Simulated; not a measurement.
# TiO2 (model cell, started as CdI2 type): a soft mode frozen in

Wanted: the energy along a soft mode of TiO2 (model cell, started as CdI2 type) and the structure at the end.

Program: an electronic-structure code. Level of theory: DFT r2SCAN, scalar-relativistic, plane waves, PAW. Results are calculated unless marked as measured.

The structure was built from a prototype and need not be the compound's stable phase.

**1. The structure**

It takes space group P-3m1 (No. 164, trigonal). The conventional cell has a = 2.974 Å, b = 2.974 Å, c = 4.760 Å, α = 90.00°, β = 90.00°, γ = 120.00°. Ti has 6 O at 1.96 Å nearest. Nearest to O lie 3 Ti at 1.96 Å. Farther neighbours and most contacts between anions are not listed.

**2. Phonons on a q mesh**

The cell comes from relaxations at this level that are not shown. Stability and thermal properties need the whole zone. Linear response on a 3×3×2 q mesh gives force constants as far as a supercell of that size would, and the tensors from the zone-centre run are typed in so that the long-range dipole term is interpolated apart.

input.yaml

```yaml
crystal:
  lattice:
    - [2.973820211, -2.9528e-06, 0.0]
    - [-1.4869075483, 2.5754053255, 0.0]
    - [0.0, 0.0, 4.7603657471]
  atoms:
    - { symbol: Ti, position: [0.0, 0.0, 0.0] }
    - { symbol: O, position: [0.3333333333, 0.6666666667, 0.2005696188] }
    - { symbol: O, position: [0.6666666667, 0.3333333333, 0.7994303812] }
kpoints:
  mp_grid: { grid: [9, 9, 4] }
hamiltonian:
  xc: r2scan
scf:
  occupations: { method: fixed }
output:
  eigenvalues: true
phonons:
  method: dfpt
  qmesh: [3, 3, 2]
  temperatures: { t_max: 1000, t_step: 50 }
  qpath:
    path:
      - [[0.0, 0.0, 0.0], [0.5, 0.0, 0.0], [0.33333333, 0.33333333, 0.0], [0.0, 0.0, 0.0], [0.0, 0.0, 0.5], [0.5, 0.0, 0.5], [0.33333333, 0.33333333, 0.5], [0.0, 0.0, 0.5]]
      - [[0.5, 0.0, 0.5], [0.5, 0.0, 0.0]]
      - [[0.33333333, 0.33333333, 0.5], [0.33333333, 0.33333333, 0.0]]
    npoints: 10
  non_analytic_term:
    high_frequency_dielectric_tensor: [[6.3035, 0.0, 0.0], [0.0, 6.3035, 0.0], [0.0, 0.0, 2.6123]]
    born_effective_charges:
      - { species: Ti, tensor: [[6.9407, 0.0, 0.0], [0.0, 6.9407, 0.0], [0.0, 0.0, 1.9321]] }
      - { species: O, tensor: [[-3.4703, 0.0, 0.0], [0.0, -3.4703, 0.0], [0.0, 0.0, -0.9661]] }
      - { species: O, tensor: [[-3.4703, 0.0, 0.0], [0.0, -3.4703, 0.0], [0.0, 0.0, -0.9661]] }
    source: "zone-centre run at this cell"
```

Started as:

```console
$ dft run input.yaml --threads 4 --pin off --max-ram 7168MiB --backend cpu --events-out ev --progress --plain --runs-dir out
```

Numbers of over 12 decimals in the logs are rounded to 6 here.

Log:

```text
Warning: phonons: the dynamical matrix that this run interpolates holds no multipole term above the dipole-dipole one, and a site of this crystal is no centre of inversion, so its interpolated transverse optical and acoustic branches and sound speeds can stay off near Gamma, and the density of states and the thermodynamics with them. What a run solves at a wave vector of phonons.qpoints, Gamma apart, where the deck admits one, is free of this, and under fd what a larger phonons.supercell samples
Engine: dft, aarch64-unknown-linux-gnu
Pseudopotentials: kind: paw
Pseudopotential: Ti, paw, valence charge 12, recommended cutoff 500 eV (meta_gga), Ti.paw
Pseudopotential: O, paw, valence charge 6, recommended cutoff 500 eV (meta_gga), O.paw
Functional definition: r2SCAN
  parameter k0 = 0.174
  parameter k1 = 0.065
  parameter a1 = 4.9479
  exchange = r2scan_x(k0 = k0, k1 = k1, a1 = a1)
  correlation = r2scan_c
Crystal: 3 atoms, lattice volume = 36.459 Å³
Basis set: ecut = 500 eV, 941 PW (Γ), exchange–correlation on 144×144×216 points (216 copies of the dense FFT grid, shifted against one another)
Bands: 16, of which v1, the nominal top of the filled ones, is band 12 counted from 1 (11 counted from 0)
Symmetry: 12 space group operations
k-points: 95 of 324 (irreducible under 2 space group operations, time reversal used)
Non-local potential: Ti, projectors of the file, l = 0: 3, l = 1: 2, l = 2: 3, l = 3: 1
Non-local potential: O, projectors of the file, l = 0: 2, l = 1: 2, l = 2: 1
PAW form: soft (Blöchl's): semilocal exchange-correlation on the pseudo side does not see the compensation charge
PAW frozen core: Ti, regenerated for the run's functional (the file was generated under x = pbe(κ = 0.804, μ = 0.219515), c = pbe(β = 0.066725))
PAW frozen core: O, regenerated for the run's functional (the file was generated under x = pbe(κ = 0.804, μ = 0.219515), c = pbe(β = 0.066725))
PAW one-centre angular grid: Ti, 590 points (default); XC on 160 Gauss nodes
PAW one-centre angular grid: O, 302 points (default); XC on 160 Gauss nodes
Initial density: superposition of atomic densities (neutral atoms: chi_scale 0, normalization atom), corrected by the library's trained network
Initial wavefunctions: pseudopotential atomic-orbital guess
Functional: x = r2scan, c = r2scan; τ floored in thin density (d = 2e-4 eV/Å³)
SCF iter   1: F=—  HF=-3645.799802 eV  |F-HF|=—  |Δ(HF+E_count)|=         —  Δρ=2.66e-2  dr2=3.25e-1  dr2_τ=1.98e-1  ethr=1.77e-3  ⟨swp⟩=3.9  Hψ=6828  notcnv=0  defer=133
preconditioner: auto → none  [insulator: Δε(μ)=3.545 eV  Ē_g=11.233 eV  n_scr=8 (ndim 8)  ℏωp=24.6 eV  f_vac=0.174  ε∞_Penn≈5.8]
SCF iter   2: F=—  HF=-3645.926138 eV  |F-HF|=—  |Δ(HF+E_count)|=   1.26e-1  Δρ=4.04e-2  dr2=6.23e-1  dr2_τ=6.37e-2  ethr=1.36e-3  ⟨swp⟩=2.6  Hψ=3676  notcnv=0  defer=93
SCF iter   3: F=—  HF=-3645.821314 eV  |F-HF|=—  |Δ(HF+E_count)|=   1.05e-1  Δρ=9.93e-3  dr2=2.51e-2  dr2_τ=1.14e-3  ethr=1.36e-3  ⟨swp⟩=2.0  Hψ=2272  notcnv=0  defer=106
SCF iter   4: F=—  HF=-3645.818729 eV  |F-HF|=—  |Δ(HF+E_count)|=   2.58e-3  Δρ=4.22e-3  dr2=7.54e-3  dr2_τ=4.27e-4  ethr=1.05e-4  ⟨swp⟩=2.0  Hψ=1716  notcnv=0  defer=187
SCF iter   5: F=—  HF=-3645.817236 eV  |F-HF|=—  |Δ(HF+E_count)|=   1.49e-3  Δρ=2.42e-4  dr2=1.57e-5  dr2_τ=1.21e-6  ethr=3.14e-5  ⟨swp⟩=2.0  Hψ=2239  notcnv=0  defer=187
SCF iter   6: F=—  HF=-3645.817243 eV  |F-HF|=—  |Δ(HF+E_count)|=   6.62e-6  Δρ=1.13e-4  dr2=2.65e-6  dr2_τ=4.72e-7  ethr=6.56e-8  ⟨swp⟩=2.4  Hψ=2663  notcnv=0  defer=141
SCF iter   7: F=—  HF=-3645.817244 eV  |F-HF|=—  |Δ(HF+E_count)|=   7.75e-7  Δρ=1.90e-5  dr2=9.52e-8  dr2_τ=1.66e-8  ethr=1.11e-8  ⟨swp⟩=2.8  Hψ=2662  notcnv=0  defer=16
SCF iter   8: F=—  HF=-3645.817244 eV  |F-HF|=—  |Δ(HF+E_count)|=   2.61e-8  Δρ=1.36e-5  dr2=9.83e-8  dr2_τ=2.07e-9  ethr=3.97e-10  ⟨swp⟩=2.1  Hψ=2406  notcnv=0  defer=16
SCF iter   9: F=—  HF=-3645.817244 eV  |F-HF|=—  |Δ(HF+E_count)|=   1.30e-8  Δρ=1.80e-6  dr2=7.05e-10  dr2_τ=1.58e-10  ethr=3.97e-10  ⟨swp⟩=2.2  Hψ=1847  notcnv=0  defer=16
SCF iter  10: F=—  HF=-3645.817244 eV  |F-HF|=—  |Δ(HF+E_count)|=  2.46e-11  Δρ=5.56e-7  dr2=4.93e-11  dr2_τ=1.29e-11  ethr=2.94e-12  ⟨swp⟩=2.5  Hψ=2772  notcnv=0  defer=16
SCF iter  11: F=-3645.817244 eV  HF=-3645.817244 eV  |F-HF|=1.82e-12  |Δ(HF+E_count)|=  2.27e-12  Δρ=3.94e-8  dr2=3.58e-13  dr2_τ=3.63e-14  ethr=1.00e-12  ⟨swp⟩=8.3  Hψ=8144  notcnv=0
SCF 1 converged in 11 iterations: F = -3645.817244 eV  dr2 = 3.58e-13
  greatest PAW one-centre occupation: 1.000 electrons in one spin orbital (limit 2), on the Ti atom at site 0 (counted from 0), in its partial waves of l = 1
DFPT response loops at Γ: preconditioner auto → none (the input reference at scf.mixing.eps_inf says where Resta's filter doesn't serve); β = 0.50; Broyden in place of MSR1
NSCF: frozen V_eff on 43 k-points
NSCF: frozen V_eff on 326 k-points
DFPT response loops at q = (0, 0, -0.5) (fractional): mixed as the last ones told, above
NSCF: frozen V_eff on 648 k-points
DFPT response loops at q = (0, 0.333333, 0) (fractional): mixed as the last ones told, above
NSCF: frozen V_eff on 648 k-points
DFPT response loops at q = (0, 0.333333, -0.5) (fractional): mixed as the last ones told, above
NSCF: frozen V_eff on 648 k-points
DFPT response loops at q = (0.333333, 0.333333, 0) (fractional): mixed as the last ones told, above
NSCF: frozen V_eff on 648 k-points
DFPT response loops at q = (0.333333, 0.333333, -0.5) (fractional): mixed as the last ones told, above
SCF converged after 11 iterations
Free energy (F): -3645.817244 eV
Harris-Foulkes:  -3645.817244 eV  (|F-HF|=1.82e-12)
Internal energy: -3645.817244 eV  (E = F + TS)
E sigma→0 (E₀):  -3645.817244 eV
Fermi energy:    5.812275 eV
--- Per-component energies (eV) ---
  E_band       = -280.070542
  E_kinetic    = 625.575997
  E_local      = -2141.277441  (includes V_loc(G=0)·N_el)
  E_nonlocal   = 96.194659
  E_hartree    = 856.126839
  E_xc         = -241.359881
  E_vxc        = -346.906253  (∫ρ·V_xc dr)
  E_paw        = -1373.663978  (= ΣΔE_a)
  E_vpaw       = -249.058326  (= ΣTr[D̂ρ^β])
  E_aug_tail   = 0.002170  (compensation charges beyond the density's cutoff)
  E_vtau       = 23.144961  (kinetic-family band-sum trace: ∫τ·v_τ [+ j·A + Jᵃ·Aᵃ] dr)
  E_ewald      = -1467.098270
  E_core_change = -0.317339  (= ΣΔE_core)
  E_smearing   = -0.000000  (= −TS)
  E_closure    = 0.000000  (closes the sum)
  Σ components = -3645.817244   (vs F -3645.817244, Δ=0.00e0)
--- Band table (eV; the first three rows and the last of 95) ---
  k-point 0: bands = [... 8 lower, 1.8241, 5.4626, 5.4626, 5.5513, 8.7963, 8.7963, 10.5571, 13.1001]
  k-point 1: bands = [... 8 lower, 1.8334, 5.0369, 5.4435, 5.4435, 8.7903, 8.7903, 10.5914, 13.1260]
  k-point 2: bands = [... 8 lower, 2.2531, 4.4351, 5.4245, 5.4245, 8.7842, 8.7842, 10.6163, 13.1519]
  k-point 94: bands = [... 8 lower, 3.0418, 3.7435, 4.0946, 5.3556, 9.4713, 9.8827, 9.9127, 12.3244]
--- Phonons (Γ-DFPT): 4 representative perturbations + reference, on 95 of 324 k-points (Σ response iterations 27) ---
  k mesh reduced under 2 symmetry operations, with k and −k counted as one. Each operation leaves every solved perturbation unchanged. A smaller set is not considered because the functional reads the kinetic-energy density
  ASR residual: 1.338e-3 → 0.000e0 eV/Å²; symmetrization residual: 3.722e-4 eV/Å²
  ASR residual per site (eV/Å²): 1.34e-3 2.17e-4 2.17e-4
  Γ frequencies (cm⁻¹): 0.00 0.00 0.00 159.91 159.91 505.79 505.79 566.82 605.21
--- Phonons (arbitrary-q DFPT): 6 irreducible q on the 3×3×2 mesh ---
  q = [0.0000, 0.0000, 0.0000] (star 1, of the zone-centre solve; hermiticity 1.64e-5, symmetrization 1.64e-5): -0.00 -0.00 -0.00 159.91 159.91 505.79 505.79 566.82 605.21
  q = [0.0000, 0.0000, -0.5000] (star 1, 4 solved perturbations in 412 linear systems a pass and spin channel, the states on 163 of 324 k-point pairs; hermiticity 5.23e-7, symmetrization 5.58e-8): 19.69 19.69 50.63 164.75 164.75 504.81 504.81 602.56 651.00
  q = [0.0000, 0.3333, 0.0000] (star 6, 6 solved perturbations in 1656 linear systems a pass and spin channel, the states on 324 of 324 k-point pairs; hermiticity 4.42e-7, symmetrization 2.31e-7): 67.56 95.14 278.14 327.65 439.17 456.99 532.32 586.85 706.21
  q = [0.0000, 0.3333, -0.5000] (star 6, 6 solved perturbations in 1656 linear systems a pass and spin channel, the states on 324 of 324 k-point pairs; hermiticity 4.77e-7, symmetrization 1.21e-7): 91.81 95.05 278.40 328.84 442.41 456.68 540.16 576.99 686.05
  q = [0.3333, 0.3333, 0.0000] (star 2, 4 solved perturbations in 782 linear systems a pass and spin channel, the states on 324 of 324 k-point pairs; hermiticity 2.34e-7, symmetrization 6.48e-8): -123.48 312.62 312.62 331.18 464.01 464.01 544.78 544.78 647.50
  q = [0.3333, 0.3333, -0.5000] (star 2, 4 solved perturbations in 782 linear systems a pass and spin channel, the states on 324 of 324 k-point pairs; hermiticity 2.08e-7, symmetrization 7.14e-8): -111.51 310.33 310.33 340.63 453.48 453.48 551.26 551.26 644.96
  sum rule: each row above includes the acoustic sum rule's correction from the zone centre's row sums; it moved no ω² by more than (2.76 cm⁻¹)²
  mesh force constants: q→R imaginary residual 0.00e0; ASR residual 1.338e-3 → 0.000e0 eV/Å²; symmetrization residual 1.599e-14 eV/Å²
  interpolated dispersion: 94 rows × 9 modes
  density of states and harmonic sums: on the 24×24×14 q-mesh, interpolated from the force constants of a 3×3×2 supercell (with the dipole–dipole term of supplied tensors)
  largest difference from the sums on the solved wave vectors: F 5.66e-2 eV, S 7.15e-5 and C_V 2.46e-5 eV/K
  zero-point energy: 0.214975 eV/cell   skipped modes (ω ≤ 0): 411, of them read as no rigid motion or as one in doubt: 408 (5.667e-1 modes/cell left out, lowest -123.48 cm⁻¹)   left out of the sums: 6.30e-2 of the cell's modes: C_V's classical limit lies that fraction below 3 k_B per atom; for a crystal, a wire or a layer, F and S can be off by more, and a phonons.interpolated_qmesh denser along its periods is the remedy for the sampling
```

Elapsed: 5.2 min, on 4 threads of Arm Neoverse V2, shared host; peak memory 1.9 GiB; 21 min of CPU time.

The column dr2 measures how far the density is from self-consistency, as an energy; F and HF (Harris–Foulkes) agree once it is small.

A gap read on the k-mesh alone can miss the band edges.

Numbers from this step:

* gap on the k-mesh: 2.972 eV
* volume per atom: 12.15 Å³
* sum-rule residual before enforcement: 0.001338 eV/Å²
* lowest frequency on the path: -123.5 cm⁻¹
* point group: -3m
* highest frequency on the path or at a solved wavevector: 750.7 cm⁻¹
* highest optical mode at the zone centre (no LO-TO term): 605.2 cm⁻¹
* lowest optical zone-centre mode: 159.9 cm⁻¹
* lowest mode on the q mesh (acoustic modes at Γ apart): -123.5 cm⁻¹

Frequencies (cm⁻¹) solved at each irreducible wavevector; negative means imaginary. Frequencies by wavevector, by row:

```
q in reciprocal lattice units  star  mode 1  mode 2  mode 3  mode 4  mode 5  mode 6  mode 7  mode 8  mode 9
                        0 0 0     1       0       0       0   159.9   159.9   505.8   505.8   566.8   605.2
                     0 0 -0.5     1    19.7    19.7    50.6   164.8   164.8   504.8   504.8   602.6     651
                   0 0.3333 0     6    67.6    95.1   278.1   327.6   439.2     457   532.3   586.9   706.2
                0 0.3333 -0.5     6    91.8      95   278.4   328.8   442.4   456.7   540.2     577     686
              0.3333 0.3333 0     2  -123.5   312.6   312.6   331.2     464     464   544.8   544.8   647.5
           0.3333 0.3333 -0.5     2  -111.5   310.3   310.3   340.6   453.5   453.5   551.3   551.3     645
```

Interpolated from a 3×3×2 q mesh, rough between the solved points, with the LO-TO term (at Γ the limit along the path; where Γ stands inside the path, tables give the limit on arrival). Phonon branches along the path, in cm⁻¹:

```
    point  branch 1  branch 2  branch 3  branch 4  branch 5  branch 6  branch 7  branch 8  branch 9
        Γ         0         0         0       160       506       506       567       605       751
  halfway        74        91       266       276       432       473       559       585       729
        M       -88       125       239       402       429       473       488       612       671
  halfway      -104       230       273       387       408       501       506       584       659
        K      -124       313       313       331       464       464       545       545       648
  halfway       -41       150       289       313       401       479       556       582       712
        Γ         0         0         0       160       506       506       567       605       751
  halfway        14        14        36       162       162       505       505       604       650
        A        20        20        51       165       165       505       505       603       651
  halfway        65       106       268       276       439       472       554       598       679
        L       -24       134       226       402       432       479       482       596       671
  halfway       -74       234       266       390       404       496       513       574       658
        H      -112       310       310       341       454       454       551       551       645
  halfway        -7       147       294       314       409       476       559       586       676
        A        20        20        51       165       165       505       505       603       651
jump to L       -24       134       226       402       432       479       482       596       671
  halfway       -64       130       232       402       430       475       486       604       671
        M       -88       125       239       402       429       473       488       612       671
jump to H      -112       310       310       341       454       454       551       551       645
  halfway      -118       312       312       336       458       458       548       548       646
        K      -124       313       313       331       464       464       545       545       648
```

The phonon branches as a text plot (rows in cm⁻¹):

```
    732 |*****            *****
    696 |     **         *            ****
    660 |       *********      *******    *********** ***********
    623 |       **            *     **              ***    **
    587 |*******  **    ****** *****  *******      *   ****
    550 |    *      *******   *       ***    *********       ****
    514 |**   **  **   *    **********   *  **        ***
    478 | ****  **  *** *****       ****  ***** *******  ****  **
    441 |   ******  * *   **        * *****   ***   *    ******
    405 |       ****   **                 ****   ***     ****
    368 |      *   *     *               *   **
    332 |     *     ******              *      ****          ****
    295 |    *     ****            *   *     ****  *   *     ****
    259 |   * *** **   *  *           * **  **   *  *
    223 |   *    *      *  *              ***     *  *   ****
    186 | **      *      *  *       **                *
    150 |**      *          *********     **       *  ****
    113 |     ***         **          ****          **    ***
     77 |* ***              **     *******            **
     40 |**   *            ***  ******               ****
      4 |                 *   *****                **   *
    -32 |      *                          **             *
    -69 |       *       **                  **   **       **
   -105 |        *******                      ***           *****
         Γ      M    K        Γ   A       L    H       A|L M|H  K
```

Symmetry leaves 6 wavevectors to solve. The lowest mode among them, the acoustic zeros apart, lies at q = (0.333, 0.333, 0) and is imaginary, 123.5i cm⁻¹, so the energy falls along it.

**3. The mode frozen in, largest atomic shift 0 Å**

The mode followed lies at q = (0.333, 0.333, 0) with frequency 123.5i cm⁻¹, the softest among the wavevectors solved. At small amplitude the distorted cell has space group no. 147 by a symmetry search on the positions. The undistorted cell that holds it gives the zero of energy on the same k mesh.

System of this step: TiO2 (model cell, started as CdI2 type). The structure is trigonal, space group P-3m1 (No. 164). Conventional cell: a = 2.974 Å, b = 2.974 Å, c = 4.760 Å, α = 90.00°, β = 90.00°, γ = 120.00°. Nearest to Ti lie 6 O at 1.96 Å. Nearest to O lie 3 Ti at 1.96 Å. Farther neighbours and most contacts between anions are not listed.

input.yaml

```yaml
crystal:
  lattice:
    - [0.0, 0.0, 4.7603657471]
    - [4.4607328738, 2.5753994198, 0.0]
    - [5.1145e-06, 5.1508076981, 0.0]
  atoms:
    - { symbol: Ti, position: [0.0, 0.6666666667, 0.6666666667] }
    - { symbol: Ti, position: [0.0, 0.0, 0.0] }
    - { symbol: Ti, position: [0.0, 0.3333333333, 0.3333333333] }
    - { symbol: O, position: [0.2005696188, 0.0, 0.3333333333] }
    - { symbol: O, position: [0.2005696188, 0.3333333333, 0.6666666667] }
    - { symbol: O, position: [0.2005696188, 0.6666666667, 1.0] }
    - { symbol: O, position: [0.7994303812, 0.3333333333, 1.0] }
    - { symbol: O, position: [0.7994303812, 0.6666666667, 0.3333333333] }
    - { symbol: O, position: [0.7994303812, 0.0, 0.6666666667] }
kpoints:
  mp_grid: { grid: [4, 6, 6] }
hamiltonian:
  xc: r2scan
scf:
  occupations: { method: gaussian, width: 0.02 }
output:
  forces: true
  stress: true
  eigenvalues: true
```

Log:

```text
[...]
Crystal: 9 atoms, lattice volume = 109.376 Å³
Basis set: ecut = 500 eV, 2801 PW (Γ), exchange–correlation on 144×160×160 points (64 copies of the dense FFT grid, shifted against one another)
Bands: 45, of which v1, the nominal top of the filled ones, is band 36 counted from 1 (35 counted from 0)
Symmetry: 36 space group operations
[...]
k-points: 24 of 144
[...]
k-point 0: bands = [... 32 lower, 4.6559, 5.4626, 5.4626, 5.5513, 8.7962, 8.7962, 8.9275, 8.9275, ... 4 higher]
  k-point 1: bands = [... 32 lower, 4.8703, 5.0037, 5.2289, 5.6608, 8.9525, 8.9961, 9.0159, 9.0734, ... 4 higher]
  k-point 2: bands = [... 32 lower, 4.6814, 4.7294, 5.3100, 5.8123, 9.0797, 9.3062, 9.3232, 9.4033, ... 4 higher]
  k-point 23: bands = [... 32 lower, 4.4272, 5.4576, 5.4576, 5.4576, 9.2110, 9.2110, 9.2110, 9.8459, ... 4 higher]
[key lines of the parts left out:]
SCF converged after 8 iterations
Free energy (F): -10937.451780 eV
Fermi energy:    7.298308 eV
P = ⅓ Tr σ = 0.0009 GPa (0.009 kbar)
```

Elapsed: 4.2 s, on 4 threads; peak memory 0.71 GiB; 16 s of CPU time.

Numbers from this step:

```
pressure                         : 9.24e-4 GPa
energy from the undistorted cell : 0 meV/atom
```

At this level the gap is 2.97 eV on the k-mesh of the self-consistent run, which can miss the band edges.

(Part 1 of 2 ends here.)

[Logs are printed without paths, hosts, clocks, repeated set-up lines and the standing remarks that a program may print on its own settings, such as how far it seeks lower states.]

[Hosts, paths, dates, database ids (printed as entryN), source tags and the programs' standing remarks are cut or masked in the printed files.]
